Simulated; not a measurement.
Computed results, one entry a study.

```
! title: I(V) of Zr(0001) / 3.5 Å vacuum / Hf(0001)
! method: plane-wave DFT, PBE, PAW files; density and current solved under bias between two reservoirs (Landauer), atoms on ideal sites; PAW set soft_1 (and 1 further level or step)
! program: unnamed code
! settings of one run: cutoff 420 eV, 7×7×1 k-mesh, Fermi-Dirac occupations, smearing width 0.1 eV, left face Zr(0001), right face Hf(0001), gap 3.5 A, plane to plane, PAW set soft 1
! cost: 1 run, 36 min in all on 4 threads of Arm Neoverse V1, shared host (the runs of this entry)
! notes: The program’s warnings: xc potential rough in thin density. Spin-orbit coupling is left out, which matters for Hf.
! conductance at 0 V: 9.4e13 S/m²
! current density at -1.6 V: -1.31e14 A/m²
! current density at -0.8 V: -5.48e13 A/m²
! current density at 0.8 V: 3.72e13 A/m²
! current density at 1.6 V: 1.76e14 A/m²
! voltage drop at 1.6 V: 1.24 V
CELL_PARAMETERS angstrom
3.23200 0.00000 0.00000
-1.61600 2.79899 0.00000
0.00000 0.00000 62.92714
ATOMIC_POSITIONS crystal
Zr 0.33333 0.66667 0.11124
Zr 0.66667 0.33333 0.15214
Zr 0.33333 0.66667 0.19303
Zr 0.66667 0.33333 0.23393
Zr 0.33333 0.66667 0.27483
Zr 0.66667 0.33333 0.31572
Zr 0.33333 0.66667 0.35662
Zr 0.66667 0.33333 0.39752
Zr 0.33333 0.66667 0.43841
Zr 0.66667 0.33333 0.47931
Hf 0.66667 0.33333 0.53493
Hf 0.33333 0.66667 0.57424
Hf 0.66667 0.33333 0.61356
Hf 0.33333 0.66667 0.65287
Hf 0.66667 0.33333 0.69219
Hf 0.33333 0.66667 0.73150
Hf 0.66667 0.33333 0.77082
Hf 0.33333 0.66667 0.81013
Hf 0.66667 0.33333 0.84945
Hf 0.33333 0.66667 0.88876
```

[Logs are printed without paths, hosts, clocks, repeated set-up lines and the standing remarks that a program may print on its own settings, such as how far it seeks lower states.]

[Hosts, paths, dates, database ids (printed as entryN), source tags and the programs' standing remarks are cut or masked in the printed files.]
